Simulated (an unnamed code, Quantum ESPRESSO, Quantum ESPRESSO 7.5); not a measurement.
# Evanescent states of LiBr, rock salt type, lattice constant set to 5.73 Å

Aim: how fast states decay in the gap of LiBr, rock salt type, lattice constant set to 5.73 Å.

Program: Quantum ESPRESSO 7.5. Level of theory: plane-wave DFT, PBE, PseudoDojo norm-conserving pseudopotentials (cross-check by the unnamed code with PAW datasets). Results are calculated unless marked as measured.

The structure was built from a prototype and need not be the compound's stable phase.

**1. The starting structure**

It takes space group Fm-3m (No. 225, cubic). Conventional cell: a = 5.730 Å, b = 5.730 Å, c = 5.730 Å, α = 90.00°, β = 90.00°, γ = 90.00°. Nearest to Li lie 6 Br at 2.87 Å. Nearest to Br lie 6 Li at 2.87 Å. Farther neighbours and most contacts between anions are not listed.

**2. Ground state**

pwcond needs a cell whose third axis lies along the current and stands perpendicular to the other two.

File scf.in:

```
&control
  prefix = 'scf'
  outdir = './out'
  pseudo_dir = './pseudo'
  calculation = 'scf'
  tprnfor = .true.
/
&system
  ibrav = 0
  nat = 4
  ntyp = 2
  ecutwfc = 66
  ecutrho = 264
  occupations = 'fixed'
  nbnd = 14
/
&electrons
  conv_thr = 1e-09
  mixing_beta = 0.6
  electron_maxstep = 120
/
ATOMIC_SPECIES
  Li  6.9400  Li.dojo-sr-pbe-0.4.1-standard.upf
  Br  79.9040  Br.dojo-sr-pbe-0.4.1-standard.upf
CELL_PARAMETERS angstrom
  4.05172185619892 0.00000000000000 0.00000000000000
  0.00000000000000 4.05172185619892 0.00000000000000
  0.00000000000000 0.00000000000000 5.73000000000000
ATOMIC_POSITIONS crystal
  Li  0.000000000000 0.000000000000 0.000000000000
  Br  0.500000000000 0.500000000000 0.000000000000
  Li  0.500000000000 0.500000000000 0.500000000000
  Br  0.000000000000 0.000000000000 0.500000000000
K_POINTS automatic
  6 6 6 0 0 0
```

Started as:

```
$ OMP_NUM_THREADS=1 mpirun -n 2 pw.x -nk 2 -in scf.in > scf.out
```

Log:

```text
Program PWSCF v.7.5 starts
[citation notice left out]

     Parallel version (MPI & OpenMP), running on       2 processor cores
     Number of MPI processes:                 2
     Threads/MPI process:                     1

     MPI processes distributed on     1 nodes
[...]
Current dimensions of program PWSCF are:
     Max number of different atomic species (ntypx) = 10
     Max number of k-points (npk) =  40000
     Max angular momentum in pseudopotentials (lmaxx) =  4
     Found identity + ( -0.5000 -0.5000 -0.5000) symmetry
     This is a supercell, fractional translations are disabled
     Message from routine setup:
     using ibrav=0 with symmetry is DISCOURAGED, use correct ibrav instead

     K-points division:     npool     =       2
     Subspace diagonalization in iterative solution of the eigenvalue problem:
     a serial algorithm will be used

     G-vector sticks info
     --------------------
     sticks:   dense  smooth     PW     G-vecs:    dense   smooth      PW
     Sum        1229    1229    357                46021    46021    7267

     Using Slab Decomposition

     bravais-lattice index     =            0
     lattice parameter (alat)  =       7.6566  a.u.
     unit-cell volume          =     634.7906 (a.u.)^3
     number of atoms/cell      =            4
     number of atomic types    =            2
     number of electrons       =        20.00
     number of Kohn-Sham states=           14
     kinetic-energy cutoff     =      66.0000  Ry
     charge density cutoff     =     264.0000  Ry
     scf convergence threshold =      1.0E-09
     mixing beta               =       0.6000
     number of iterations used =            8  plain     mixing
     Exchange-correlation= PBE
                           (   1   4   3   4   0   0   0)

     celldm(1)=   7.656645  celldm(2)=   0.000000  celldm(3)=   0.000000
     celldm(4)=   0.000000  celldm(5)=   0.000000  celldm(6)=   0.000000

     crystal axes: (cart. coord. in units of alat)
               a(1) = (   1.000000   0.000000   0.000000 )
               a(2) = (   0.000000   1.000000   0.000000 )
               a(3) = (   0.000000   0.000000   1.414214 )

     reciprocal axes: (cart. coord. in units 2 pi/alat)
               b(1) = (  1.000000  0.000000  0.000000 )
               b(2) = (  0.000000  1.000000  0.000000 )
               b(3) = (  0.000000  0.000000  0.707107 )

     PseudoPot. # 1 for Li read from file:
     ./pseudo/Li.dojo-sr-pbe-0.4.1-standard.upf
     Pseudo is Norm-conserving, Zval =  3.0
     Generated using ONCVPSP code by D. R. Hamann
     Using radial grid of 1944 points,  4 beta functions with:
                l(1) =   0
                l(2) =   0
                l(3) =   1
                l(4) =   1

     PseudoPot. # 2 for Br read from file:
     ./pseudo/Br.dojo-sr-pbe-0.4.1-standard.upf
     Pseudo is Norm-conserving + core correction, Zval =  7.0
     Generated using ONCVPSP code by D. R. Hamann
     Using radial grid of 1098 points,  6 beta functions with:
                l(1) =   0
                l(2) =   0
                l(3) =   1
                l(4) =   1
                l(5) =   2
                l(6) =   2

     atomic species   valence    mass     pseudopotential
     Li                3.00     6.94000     Li( 1.00)
     Br                7.00    79.90400     Br( 1.00)

     16 Sym. Ops., with inversion, found

   Cartesian axes

     site n.     atom                  positions (alat units)
         1        Li     tau(   1) = (   0.0000000   0.0000000   0.0000000  )
         2        Br     tau(   2) = (   0.5000000   0.5000000   0.0000000  )
         3        Li     tau(   3) = (   0.5000000   0.5000000   0.7071068  )
         4        Br     tau(   4) = (   0.0000000   0.0000000   0.7071068  )

     number of k points=    40
                       cart. coord. in units 2pi/alat
        k(    1) = (   0.0000000   0.0000000   0.0000000), wk =   0.0092593
        k(    2) = (   0.0000000   0.0000000   0.1178511), wk =   0.0185185
        k(    3) = (   0.0000000   0.0000000   0.2357023), wk =   0.0185185
        k(    4) = (   0.0000000   0.0000000  -0.3535534), wk =   0.0092593
        k(    5) = (   0.0000000   0.1666667   0.0000000), wk =   0.0370370
        k(    6) = (   0.0000000   0.1666667   0.1178511), wk =   0.0740741
        k(    7) = (   0.0000000   0.1666667   0.2357023), wk =   0.0740741
        k(    8) = (   0.0000000   0.1666667  -0.3535534), wk =   0.0370370
        k(    9) = (   0.0000000   0.3333333   0.0000000), wk =   0.0370370
        k(   10) = (   0.0000000   0.3333333   0.1178511), wk =   0.0740741
[...]
k(   40) = (  -0.5000000  -0.5000000  -0.3535534), wk =   0.0092593

     Dense  grid:    46021 G-vectors     FFT dimensions: (  40,  40,  60)

     Estimated max dynamical RAM per process >      65.05 MB

     Estimated total dynamical RAM >     118.86 MB

     Initial potential from superposition of free atoms

     starting charge      19.9908, renormalised to      20.0000
     Starting wfcs are   12 randomized atomic wfcs +    2 random wfcs

     total cpu time spent up to now is        1.6 secs

     per-process dynamical memory:    55.3 Mb

     Self-consistent Calculation

     iteration #  1     ecut=    66.00 Ry     beta= 0.60
     Davidson diagonalization with overlap
     ethr =  1.00E-02,  avg # of iterations =  5.1

     Threshold (ethr) on eigenvalues was too large:
     Diagonalizing with lowered threshold

     Davidson diagonalization with overlap
     ethr =  1.69E-04,  avg # of iterations =  4.0

     total cpu time spent up to now is        9.9 secs

     total energy              =     -92.19112499 Ry
     estimated scf accuracy    <       0.03252128 Ry

     iteration #  2     ecut=    66.00 Ry     beta= 0.60
[...]
total energy              =     -92.19777394 Ry
     estimated scf accuracy    <       0.00180561 Ry

     iteration #  3     ecut=    66.00 Ry     beta= 0.60
[...]
total energy              =     -92.19821246 Ry
     estimated scf accuracy    <       0.00026976 Ry

     iteration #  4     ecut=    66.00 Ry     beta= 0.60
[...]
total energy              =     -92.19824855 Ry
     estimated scf accuracy    <       0.00001469 Ry

     iteration #  5     ecut=    66.00 Ry     beta= 0.60
[...]
total energy              =     -92.19825279 Ry
     estimated scf accuracy    <       0.00000214 Ry

     iteration #  6     ecut=    66.00 Ry     beta= 0.60
[...]
total energy              =     -92.19825327 Ry
     estimated scf accuracy    <       0.00000001 Ry

     iteration #  7     ecut=    66.00 Ry     beta= 0.60
[...]
total energy              =     -92.19825326 Ry
     estimated scf accuracy    <       0.00000004 Ry

     iteration #  8     ecut=    66.00 Ry     beta= 0.60
[...]
End of self-consistent calculation

          k = 0.0000 0.0000 0.0000 (  5765 PWs)   bands (ev):

   -43.5453 -43.5445 -12.0323 -11.5620  -1.3266   0.1148   0.1148   1.0317
     1.0318   1.0318   5.4937   7.0879   8.3166  11.6934

          k = 0.0000 0.0000 0.1179 (  5692 PWs)   bands (ev):

   -43.5449 -43.5445 -12.0040 -11.5972  -1.1961   0.1690   0.1690   0.8122
     0.9615   0.9615   5.8344   7.2142   8.4343  11.0809

          k = 0.0000 0.0000 0.2357 (  5716 PWs)   bands (ev):

   -43.5449 -43.5445 -11.9246 -11.6903  -0.8305   0.2964   0.3214   0.3214
     0.7773   0.7773   6.6892   7.5547   8.7846   9.8506

          k = 0.0000 0.0000-0.3536 (  5716 PWs)   bands (ev):

   -43.5448 -43.5448 -11.8109 -11.8109  -0.2994  -0.2994   0.5415   0.5415
     0.5415   0.5415   7.6062   7.6062   9.1488   9.1496

          k = 0.0000 0.1667 0.0000 (  5710 PWs)   bands (ev):

   -43.5449 -43.5445 -11.9773 -11.5656  -1.1746  -0.2047   0.2218   0.5190
     0.8861   1.0353   6.0900   7.3826   8.8780  11.3093

          k = 0.0000 0.1667 0.1179 (  5704 PWs)   bands (ev):

   -43.5448 -43.5445 -11.9523 -11.5960  -1.1049  -0.0945   0.2484   0.2712
     0.9751   0.9751   6.2593   7.4911   8.9478  10.3856

[...]
highest occupied, lowest unoccupied level (ev):     1.0353    5.4937

!    total energy              =     -92.19825326 Ry
     estimated scf accuracy    <          3.4E-10 Ry

     The total energy is the sum of the following terms:
     one-electron contribution =     -21.31310024 Ry
     hartree contribution      =      14.19610119 Ry
     xc contribution           =     -27.51069281 Ry
     ewald contribution        =     -57.57056140 Ry

     convergence has been achieved in   8 iterations

     Forces acting on atoms (cartesian axes, Ry/au):

     atom    1 type  1   force =     0.00000000    0.00000000    0.00000000
     atom    2 type  2   force =     0.00000000    0.00000000    0.00000000
     atom    3 type  1   force =     0.00000000    0.00000000    0.00000000
     atom    4 type  2   force =     0.00000000    0.00000000    0.00000000

     Total force =     0.000000     Total SCF correction =     0.000000

[...]
=------------------------------------------------------------------------------=
   JOB DONE.
=------------------------------------------------------------------------------=
```

It took 42 s on 2 MPI ranks of Arm Neoverse N1, shared host; peak memory 0.2 GiB; 77 s of CPU time.

This step gave:

| Quantity | Value |
| --- | --- |
| free energy | -1254.4211 eV |
| valence top, on the run's zero | 1.035 eV |
| conduction bottom, on the run's zero | 5.494 eV |
| gap by band count | 4.458 eV |

The run needed 8 iterations to bring the estimated error under 1e-09 Ry.

(Continued in part 2 of 4.)

[Logs are printed without paths, hosts, clocks, repeated set-up lines and the standing remarks that a program may print on its own settings, such as how far it seeks lower states.]

[Hosts, paths, dates, database ids (printed as entryN), source tags and the programs' standing remarks are cut or masked in the printed files.]

[Maps of the electrostatic potential energy from the unnamed code leave out the sawtooth potential of an applied field or a dipole correction, so their vacuum need not be flat; planar profiles and work functions include it.]
